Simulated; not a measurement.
# Ti2CF2 MXene bilayer (AA) in a perpendicular field

What dipole does a perpendicular field induce in the Ti2CF2 MXene bilayer (AA)? A positive field points along +c.

Method: plane-wave DFT, PBE-D3(BJ), built-in PAW.

### 1. Set-up

The cell holds 10 atoms: 4 F, 4 Ti and 2 C. Cell: a = 3.100 Å, b = 3.100 Å, c = 53.551 Å, α = 90.0°, β = 90.0°, γ = 120.0°. Regions: layer 1: Ti2CF2 MXene, 5 atoms (2 F, 2 Ti and 1 C); layer 2: Ti2CF2 MXene, 5 atoms (2 F, 2 Ti and 1 C). Vacuum lies along c.

### 2. Relaxation

The starting cell is a guess, so the in-plane lattice and the atoms are relaxed first, with the slab cut off from its images along the normal.

input.yaml

```yaml
crystal:
  lattice:
    - [3.10024, 0.0, 0.0]
    - [-1.55012, 2.6848865978, 0.0]
    - [0.0, 0.0, 53.5510018135]
  atoms:
    - { symbol: F, position: [0.3333333333, 0.6666666667, 0.3949505945] }
    - { symbol: Ti, position: [0.6666666667, 0.3333333333, 0.4120273683], spin: 1.0 }
    - { symbol: C, position: [0.0, 0.0, 0.434870491] }
    - { symbol: Ti, position: [0.3333333333, 0.6666666667, 0.4577136137], spin: 1.0 }
    - { symbol: F, position: [0.6666666667, 0.3333333333, 0.4747903876] }
    - { symbol: F, position: [0.3333333333, 0.6666666667, 0.5252096124] }
    - { symbol: Ti, position: [0.6666666667, 0.3333333333, 0.5422863863], spin: 1.0 }
    - { symbol: C, position: [0.0, 0.0, 0.565129509] }
    - { symbol: Ti, position: [0.3333333333, 0.6666666667, 0.5879726317], spin: 1.0 }
    - { symbol: F, position: [0.6666666667, 0.3333333333, 0.6050494055] }
  periodic: [true, true, false]
magnetization:
  spin_polarized: true
kpoints:
  mp_grid: { grid: [12, 12, 1] }
hamiltonian:
  xc: pbe
  dispersion: d3bj
scf:
  occupations: { method: fermi_dirac, width: 0.05 }
  convergence: { dr2_threshold: 1.0e-09 }
relax:
  f_tol: 0.004
  max_steps: 90
  cell: {}
output:
  write_potential: true
  write_density: true
  volumetric_format: npy
```

Command:

```console
> dft run input.yaml --threads 4 --pin off --max-ram 12288MiB --backend cpu --events-out ev --progress --plain --runs-dir out
```

Numbers of over 12 decimals in the logs are rounded to 6 here.

What it wrote:

```text
Warning: relax.cell: scf.convergence.dr2_threshold = 1e-9 eV is looser than the 2.21432408309e-10 eV advised for a relaxation that steers and ends on the stress (1e-10 eV for each atom of the cell: 10, times the square of relax.cell.stress_2d_tol = 0.05 N/m over 21.3 Å (the atoms' height at the walk's start and 5 Å past either face), 2.353e-2 GPa, over a crystal's default 0.05). What an SCF threshold leaves in a stress goes as its square root, and in the free energy as the threshold itself, and one threshold admits the most on a small cell: [figures from the program's tests cut] Set scf.convergence.dr2_threshold to 2.21432408309e-10 eV or tighter. [rest of the remark cut]
Engine: dft, x86_64-unknown-linux-gnu
Pseudopotentials: kind: paw
Pseudopotential: F, paw, valence charge 7, recommended cutoff 420 eV (normal), F.paw
Pseudopotential: Ti, paw, valence charge 12, recommended cutoff 420 eV (normal), Ti.paw
Pseudopotential: C, paw, valence charge 4, recommended cutoff 420 eV (normal), C.paw
Functional definition: PBE
  parameter kappa = 0.804
  parameter beta = 0.066725
  exchange = pbe_x(kappa = kappa, mu = beta*pi^2/3)
  correlation = pbe_c(beta = beta)
Crystal: 10 atoms, lattice volume = 445.747 Å³
Basis set: ecut = 420 eV, 8687 PW (Γ), exchange–correlation on 48×48×720 points (8 copies of the dense FFT grid, shifted against one another)
Bands: 54, of which v1, the nominal top of the filled ones, is band 42 counted from 1 (41 counted from 0)
Symmetry: 12 space group operations
Space group: P-3m1 (ITA 164), of the structure as read, at distance tolerance 7.6e-5 Å
Magnetic group: BNS 164.85 (UNI 1315), of the structure as read, at distance tolerance 7.6e-5 Å
k-points: 19 of 144
Non-local potential: F, projectors of the file, l = 0: 2, l = 1: 2, l = 2: 1
Non-local potential: Ti, projectors of the file, l = 0: 3, l = 1: 2, l = 2: 3, l = 3: 1
Non-local potential: C, projectors of the file, l = 0: 2, l = 1: 2, l = 2: 1
PAW form: soft (Blöchl's): semilocal exchange-correlation on the pseudo side does not see the compensation charge
PAW one-centre angular grid: F, 110 points (default); XC on 64 Gauss nodes
PAW one-centre angular grid: Ti, 590 points (default); XC on 64 Gauss nodes
PAW one-centre angular grid: C, 110 points (default); XC on 64 Gauss nodes
Initial density: superposition of atomic densities (neutral atoms: chi_scale 0, normalization atom)
Starting moments: Σ|m| = 4 μB on 4 of 10 sites
Initial wavefunctions: pseudopotential atomic-orbital guess
Functional: x = pbe(κ = 0.804, μ = 0.219515), c = pbe(β = 0.066725)
SCF iter   1: F=—  HF=-13757.096285 eV  |F-HF|=—  |Δ(HF+E_count)|=         —  Δρ=4.52e-2 (↑4.52e-2 ↓3.58e-2)  dr2=4.83e1  dr2_m=6.67e-1  M=1.802 μB ∫|m|=1.958 μB  β_m=0.30  ethr=3.10e-3  ⟨swp⟩=11.3  Hψ=11871  notcnv=0
Mixer restart at iter 1: flushing history
preconditioner: auto → Resta (q_TF=auto, 2.066 Å⁻¹)  ε∞=2.5  [insulator: Δε(μ)=0.163 eV  Ē_g=9.630 eV  σ=0.050 eV  W_gap=0.61  n_scr=34 (ndim 8)  ℏωp=11.7 eV  f_vac=0.730  D(μ)=2.60/eV (n_scr^D=16)  ε∞_Penn≈2.5  vacuum switching on, ρ_ref=6.7e-3 e/Å³]
spin=Collinear: Resta preconditioning applied to the charge; magnetization (m = ρ↑ − ρ↓) channel mixes plain (no charge-response kernel on spin).
SCF iter   2: F=—  HF=-13741.598725 eV  |F-HF|=—  |Δ(HF+E_count)|=    1.55e1  Δρ=1.68e-2 (↑1.68e-2 ↓1.49e-2)  dr2=5.42e0  dr2_m=3.63e-1  M=1.496 μB ∫|m|=1.741 μB  β_m=0.36  ethr=3.10e-3  ⟨swp⟩=5.6  Hψ=6509  notcnv=0  defer=121
preconditioner: auto → LDOS  [metal: Δε(μ)=0.005 eV  Ē_g=10.165 eV  σ=0.050 eV  W_gap=0.03  n_scr=34 (ndim 8)  ℏωp=11.7 eV  f_vac=0.732  D(μ)=3.98/eV (n_scr^D=20)]
spin=Collinear: LDOS preconditioning applied to the charge; magnetization (m = ρ↑ − ρ↓) channel mixes plain (no charge-response kernel on spin).
SCF iter   3: F=—  HF=-13743.320963 eV  |F-HF|=—  |Δ(HF+E_count)|=    1.72e0  Δρ=1.12e-2 (↑1.12e-2 ↓7.35e-3)  dr2=8.83e-1  dr2_m=2.03e-1  M=1.126 μB ∫|m|=1.370 μB  β_m=0.40  ethr=3.10e-3  ⟨swp⟩=4.2  Hψ=4377  notcnv=0  defer=108
SCF iter   4: F=—  HF=-13744.497836 eV  |F-HF|=—  |Δ(HF+E_count)|=    1.18e0  Δρ=6.99e-3 (↑6.99e-3 ↓3.71e-3)  dr2=1.74e-1  dr2_m=7.74e-2  M=0.793 μB ∫|m|=1.005 μB  β_m=0.66  ethr=1.05e-3  ⟨swp⟩=5.4  Hψ=4882  notcnv=0  defer=111
SCF iter   5: F=—  HF=-13744.750168 eV  |F-HF|=—  |Δ(HF+E_count)|=         —  Δρ=3.19e-3 (↑2.91e-3 ↓3.19e-3)  dr2=1.00e-2  dr2_m=3.46e-2  M=0.199 μB ∫|m|=0.324 μB  β_m=0.66  ethr=2.07e-4  ⟨swp⟩=5.9  Hψ=5739  notcnv=0  defer=68
SCF iter   6: F=—  HF=-13744.763847 eV  |F-HF|=—  |Δ(HF+E_count)|=   1.37e-2  Δρ=1.83e-3 (↑7.88e-4 ↓1.83e-3)  dr2=1.59e-2  dr2_m=4.13e-3  M=0.108 μB ∫|m|=0.180 μB  β_m=0.75  ethr=1.19e-5  ⟨swp⟩=3.8  Hψ=4894  notcnv=0  defer=60
SCF iter   7: F=—  HF=-13744.760326 eV  |F-HF|=—  |Δ(HF+E_count)|=   3.52e-3  Δρ=5.98e-4 (↑3.67e-4 ↓5.98e-4)  dr2=1.55e-3  dr2_m=6.42e-4  M=0.044 μB ∫|m|=0.074 μB  β_m=0.70  ethr=1.19e-5  ⟨swp⟩=3.6  Hψ=5044  notcnv=0  defer=58
SCF iter   8: F=—  HF=-13744.760976 eV  |F-HF|=—  |Δ(HF+E_count)|=   6.50e-4  Δρ=1.99e-4 (↑1.99e-4 ↓1.95e-4)  dr2=7.30e-5  dr2_m=1.21e-4  M=0.022 μB ∫|m|=0.038 μB  β_m=0.85  ethr=1.85e-6  ⟨swp⟩=3.2  Hψ=3990  notcnv=0  defer=55
SCF iter   9: F=—  HF=-13744.761247 eV  |F-HF|=—  |Δ(HF+E_count)|=   2.71e-4  Δρ=7.65e-5 (↑7.04e-5 ↓7.65e-5)  dr2=4.90e-5  dr2_m=5.09e-6  M=0.005 μB ∫|m|=0.008 μB  β_m=0.77  ethr=8.69e-8  ⟨swp⟩=3.4  Hψ=4666  notcnv=0  defer=56
SCF iter  10: F=—  HF=-13744.761277 eV  |F-HF|=—  |Δ(HF+E_count)|=   2.94e-5  Δρ=1.84e-5 (↑1.82e-5 ↓1.84e-5)  dr2=5.90e-7  dr2_m=1.14e-6  M=0.002 μB ∫|m|=0.004 μB  β_m=0.89  ethr=5.83e-8  ⟨swp⟩=2.7  Hψ=3597  notcnv=0  defer=54
SCF iter  11: F=—  HF=-13744.761279 eV  |F-HF|=—  |Δ(HF+E_count)|=   2.67e-6  Δρ=9.96e-6 (↑9.96e-6 ↓8.81e-6)  dr2=1.26e-6  dr2_m=4.83e-8  M=0.000 μB ∫|m|=0.001 μB  β_m=0.71  ethr=7.02e-10  ⟨swp⟩=3.8  Hψ=5037  notcnv=0  defer=54
SCF iter  12: F=—  HF=-13744.761280 eV  |F-HF|=—  |Δ(HF+E_count)|=   8.26e-7  Δρ=2.32e-6 (↑2.32e-6 ↓1.78e-6)  dr2=3.11e-8  dr2_m=9.40e-9  M=0.000 μB ∫|m|=0.000 μB  β_m=0.71  ethr=7.02e-10  ⟨swp⟩=2.3  Hψ=3730  notcnv=0  defer=54
SCF iter  13: F=—  HF=-13744.761280 eV  |F-HF|=—  |Δ(HF+E_count)|=   2.56e-7  Δρ=9.22e-7 (↑9.22e-7 ↓7.79e-7)  dr2=8.98e-9  dr2_m=9.52e-10  M=0.000 μB ∫|m|=0.000 μB  β_m=0.65  ethr=3.70e-11  ⟨swp⟩=3.9  Hψ=4921  notcnv=0  defer=55
SCF iter  14: F=—  HF=-13744.761280 eV  |F-HF|=—  |Δ(HF+E_count)|=   8.50e-9  Δρ=3.67e-7 (↑3.67e-7 ↓2.73e-7)  dr2=3.96e-10  dr2_m=3.27e-10  M=0.000 μB ∫|m|=0.000 μB  β_m=0.82  ethr=1.07e-11  ⟨swp⟩=3.6  Hψ=4264  notcnv=0  defer=54
[...]
relax step   7: F+E_penalty+E_count = -13747.35317118 eV  Δ(F+E_penalty+E_count) = +1.226e-2 eV  max|allowed force component| = 8.877e-4 eV/Å  Δτ_max = 0.0000 Å  P = -0.316 N/m  Ω = 426.669 Å³  fix = [c, alpha, beta]  reactions: c -0.000 N/m  stress off target by 3.16e-1 N/m on what of the cell is left free  SCF on the basis re-selected at this cell (its energy is not comparable with the rows above)  (6 SCF iters)
[...]
relax step   8: F+E_penalty+E_count = -13747.35371727 eV  Δ(F+E_penalty+E_count) = -5.461e-4 eV  max|allowed force component| = 1.944e-3 eV/Å  Δτ_max = 0.0017 Å  P = -0.009 N/m  Ω = 426.154 Å³  energy of the carried Pulay correction = +4.514e-4 eV  fix = [c, alpha, beta]  reactions: c -0.000 N/m  (8 SCF iters, accepted)
iter 1 solved again at ethr=6.41e-8 eV; its pass at ethr=3.10e-3 eV (dr2=5.38e-5 eV) is discarded
SCF iter   1: F=—  HF=-13747.353259 eV  |F-HF|=—  |Δ(HF+E_count)|=         —  Δρ=2.66e-6 (↑2.66e-6 ↓2.66e-6)  dr2=1.78e-8  dr2_m=1.97e-11  M=0.000 μB ∫|m|=0.000 μB  β_m=0.65  ethr=6.41e-8  ⟨swp⟩=7.5  Hψ=22350  notcnv=0
preconditioner: auto → LDOS  [metal: Δε(μ)=0.048 eV  Ē_g=7.623 eV  σ=0.050 eV  W_gap=0.22  n_scr=30 (ndim 8)  ℏωp=11.9 eV  f_vac=0.735  D(μ)=4.45/eV (n_scr^D=22)]
spin=Collinear: LDOS preconditioning applied to the charge; magnetization (m = ρ↑ − ρ↓) channel mixes plain (no charge-response kernel on spin).
SCF iter   2: F=—  HF=-13747.353329 eV  |F-HF|=—  |Δ(HF+E_count)|=   7.00e-5  Δρ=9.85e-7 (↑9.85e-7 ↓9.83e-7)  dr2=7.41e-9  dr2_m=6.94e-12  M=0.000 μB ∫|m|=0.000 μB  β_m=0.47  ethr=2.12e-11  ⟨swp⟩=5.7  Hψ=7286  notcnv=0
SCF iter   3: F=—  HF=-13747.353329 eV  |F-HF|=—  |Δ(HF+E_count)|=   1.16e-9  Δρ=4.95e-7 (↑4.95e-7 ↓4.93e-7)  dr2=8.42e-10  dr2_m=4.74e-12  M=0.000 μB ∫|m|=0.000 μB  β_m=0.63  ethr=8.82e-12  ⟨swp⟩=2.6  Hψ=3197  notcnv=0
SCF iter   4: F=-13747.353329 eV  HF=-13747.353329 eV  |F-HF|=1.78e-10  |Δ(HF+E_count)|=   1.55e-9  Δρ=8.88e-8 (↑8.88e-8 ↓7.46e-8)  dr2=8.08e-11  dr2_m=8.22e-13  M=0.000 μB ∫|m|=0.000 μB  ethr=1.00e-12  ⟨swp⟩=12.2  Hψ=16202  notcnv=0
the starting moments were not kept: the SCF closed with an absolute magnetisation of 4.5e-6 μB, where they sum to 4 μB in size (4 sites). That is at most 0.1 of that sum. Measured as dr2_m measures the in/out step, that magnetisation stands 2.0e-12 eV from none, at or under the dr2_threshold of 1.0e-9 eV: it is no larger than a step whose dr2_m would equal this threshold.
SCF 9 converged in 4 iterations: F = -13747.353329 eV  dr2 = 8.08e-11
relax step   9: F+E_penalty+E_count = -13747.35332891 eV  Δ(F+E_penalty+E_count) = +3.884e-4 eV  max|allowed force component| = 1.964e-3 eV/Å  Δτ_max = 0.0000 Å  P = -0.017 N/m  Ω = 426.154 Å³  fix = [c, alpha, beta]  reactions: c -0.000 N/m  stress off target by 1.73e-2 N/m on what of the cell is left free  SCF on the basis re-selected at this cell (its energy is not comparable with the rows above)  (4 SCF iters)
basis re-selected at this cell: Δ(F+E_penalty+E_count) = +3.884e-4 eV, ΔP = -0.008 N/m vs the last step (what re-selecting the basis moved, of the pressure what is left beyond the Pulay correction that the steps carried, after the strain that the cell walked since its last selection, with what the two solves' SCF thresholds leave and, on support functions, any second-order correction that the steps lacked; it is no m [...]
WARN: The output density's exchange-correlation potential varies sharply where the density is thin. Do not read a vacuum level from v_tot or v_xc, or from such a field of the output density. On a cell that repeats whose density bears no net charge and no dipole along the vacuum's axis use v_es (v_loc + v_h of the components); under efield.dipole_correction with no amplitude use v_es + v_field, which holds any externa [...]
SCF converged after 4 iterations
Magnetization: 0.0000 μB (42.0000 up, 42.0000 down)
Absolute magnetization: 0.0000 μB (∫|ρ↑−ρ↓|, with the PAW one-centre terms)
Spin contamination: 0.0000 ħ² per cell (⟨S²⟩ above its minimum at these occupations)
Per-site moments (μB) at R_I (Å): [(2.0284596394135445e-8, 0.888420), (6.320513325922949e-7, 0.861126), (-2.4813697601306113e-7, 0.861126), (6.50871306582538e-7, 0.861174), (1.9242042390404104e-8, 0.885588), (1.9242042340849864e-8, 0.885588), (6.508713066205945e-7, 0.861174), (-2.4813697599454705e-7, 0.861126), (6.320513325939035e-7, 0.861126), (2.0284596422533852e-8, 0.888420)]
Free energy (F): -13747.353329 eV
Harris-Foulkes:  -13747.353329 eV  (|F-HF|=1.78e-10)
Internal energy: -13747.318328 eV  (E = F + TS)
E sigma→0 (E₀):  -13747.335829 eV
Entropy (-TS):   -0.035001 eV (-3.500 meV/atom)
Fermi energy:    -4.774295 eV
--- Per-component energies (eV) ---
  E_band       = -2133.676316
  E_kinetic    = 2104.969631
  E_local      = -718950.866034  (includes V_loc(G=0)·N_el)
  E_nonlocal   = 374.384395
  E_hartree    = 358160.105979
  E_xc         = -812.044759
  E_vxc        = -1025.341181  (∫ρ·V_xc dr)
  E_paw        = -5188.363563  (= ΣΔE_a)
  E_vpaw       = -957.044104  (= ΣTr[D̂ρ^β])
  E_aug_tail   = 0.008690  (compensation charges beyond the density's cutoff)
  E_ewald      = 350566.941593
  E_disp       = -2.454261  (pairwise vdW)
  E_smearing   = -0.035001  (= −TS)
  E_closure    = 0.000000  (closes the sum)
  Σ components = -13747.353329   (vs F -13747.353329, Δ=0.00e0)
--- Forces (eV/Å), atoms counted from 1 ---
  atom   1  F     -0.00000000    -0.00000000     0.00138820
  atom   2  Ti     0.00000000     0.00000000    -0.00186613
  atom   3  C      0.00000000    -0.00000000     0.00021439
  atom   4  Ti     0.00000000    -0.00000000     0.00159629
  atom   5  F      0.00000000     0.00000000    -0.00196422
  atom   6  F      0.00000000    -0.00000000     0.00196422
  atom   7  Ti     0.00000000     0.00000000    -0.00159629
  atom   8  C      0.00000000     0.00000000    -0.00021439
  atom   9  Ti     0.00000000    -0.00000000     0.00186613
  atom  10  F     -0.00000000     0.00000000    -0.00138820
  max |Σ_I F_I| component: 3.67e-17 eV/Å
--- 2D stress c σ (N/m, compression-positive) ---
       -0.017270       0.000000      -0.000000
        0.000000      -0.017270      -0.000000
       -0.000000      -0.000000      -0.000000
  P = ½ c Tr σ = -0.0173 N/m
--- Band table (eV; the first three rows and the last of 38) ---
  k-point 0 ↑: bands = [... 38 lower, -7.4466, -7.4466, -4.8297, -4.8297, -4.8253, -4.8253, -4.5982, -4.5719, ... 8 higher]
  k-point 1 ↑: bands = [... 38 lower, -7.5099, -7.5001, -4.9614, -4.9602, -4.7057, -4.7002, -4.5097, -4.4934, ... 8 higher]
  k-point 2 ↑: bands = [... 38 lower, -7.6216, -7.6130, -5.3470, -5.3383, -4.3731, -4.3669, -4.2414, -4.2298, ... 8 higher]
  k-point 18 ↓: bands = [... 38 lower, -8.2870, -8.2853, -4.3737, -4.3659, -3.7897, -3.7897, -3.7417, -3.7417, ... 8 higher]
  the weakly bound empty levels are not read free of the cell's end (no_gap_told)
--- Relaxed structure (7 steps of the walk, 7 accepted, 2 SCFs on fresh bases) ---
  F+E_penalty+E_count = -13747.35332891 eV   max|allowed force component| = 1.964e-3 eV/Å   (the final SCF, on the basis selected at the relaxed cell)
  cell:  # Å, volume = 426.1536 Å³
    - [3.031335, 0, 0]
    - [-1.515668, 2.625213, 0]
    - [0, 0, 53.5510018135]
  atoms:
    - { symbol: F, position: [0.333333, 0.666667, 0.389494] }
    - { symbol: Ti, position: [0.666667, 0.333333, 0.412934] }
    - { symbol: C, position: [-8.776407109232566e-19, 0, 0.434184] }
    - { symbol: Ti, position: [0.333333, 0.666667, 0.455438] }
    - { symbol: F, position: [0.666667, 0.333333, 0.478658] }
    - { symbol: F, position: [0.333333, 0.666667, 0.521342] }
    - { symbol: Ti, position: [0.666667, 0.333333, 0.544562] }
    - { symbol: C, position: [8.776407109232574e-19, 0, 0.565816] }
    - { symbol: Ti, position: [0.333333, 0.666667, 0.587066] }
    - { symbol: F, position: [0.666667, 0.333333, 0.610506] }
```

Run time: 95 s. Hardware: 4 threads of AMD EPYC 9R14 (Zen 4), shared host; peak memory 1.5 GiB.

The steps of the relaxation:

```
step  energy less that of the first step (eV)  largest force component (eV/Å)  volume (Å³)
   1                                   0.0000                          4.8516       445.75
   2                                  -2.3970                          1.3068       428.33
   3                                  -2.5829                          0.2034       419.23
   4                                  -2.6031                          0.0689       427.21
   5                                  -2.6040                          0.0275       426.75
   6                                  -2.6042                          0.0005       426.67
  7*                                  -2.5919                          0.0009       426.67
   8                                  -2.5924                          0.0019       426.15
  9*                                  -2.5920                          0.0020       426.15
```

Relaxation steps marked * repeat the geometry before them on a plane-wave basis chosen anew for their cell, so energy and pressure can jump there.

The run keeps the 12 symmetry operations that it works with, so distortions that break them were not tested.

```
cell as run  before  after  change
      a (Å)   3.100  3.031  -2.2 %
      b (Å)   3.100  3.031  -2.2 %
```

The atoms that moved most (Å, along periodic axes as changes of fractional coordinates times the final cell, across vacuum about the mean position):

```
atom     dx     dy      dz  length
 F10  0.000  0.000   0.292   0.292
  F1  0.000  0.000  -0.292   0.292
  F6  0.000  0.000  -0.207   0.207
  F5  0.000  0.000   0.207   0.207
 Ti7  0.000  0.000   0.122   0.122
 Ti4  0.000  0.000  -0.122   0.122
 Ti9  0.000  0.000  -0.049   0.049
 Ti2  0.000  0.000   0.049   0.049
```

This step gave:

* energy at zero smearing: -13747.3358 eV

The lattice constant a goes from 3.100 to 3.031 Å.

(Part 1 of 4 ends here.)

[Logs are printed without paths, hosts, clocks, repeated set-up lines and the standing remarks that a program may print on its own settings, such as how far it seeks lower states.]

[Hosts, paths, dates, database ids (printed as entryN), source tags and the programs' standing remarks are cut or masked in the printed files.]

[Maps of the electrostatic potential energy from the program leave out the sawtooth potential of an applied field or a dipole correction, so their vacuum need not be flat; planar profiles and work functions include it.]
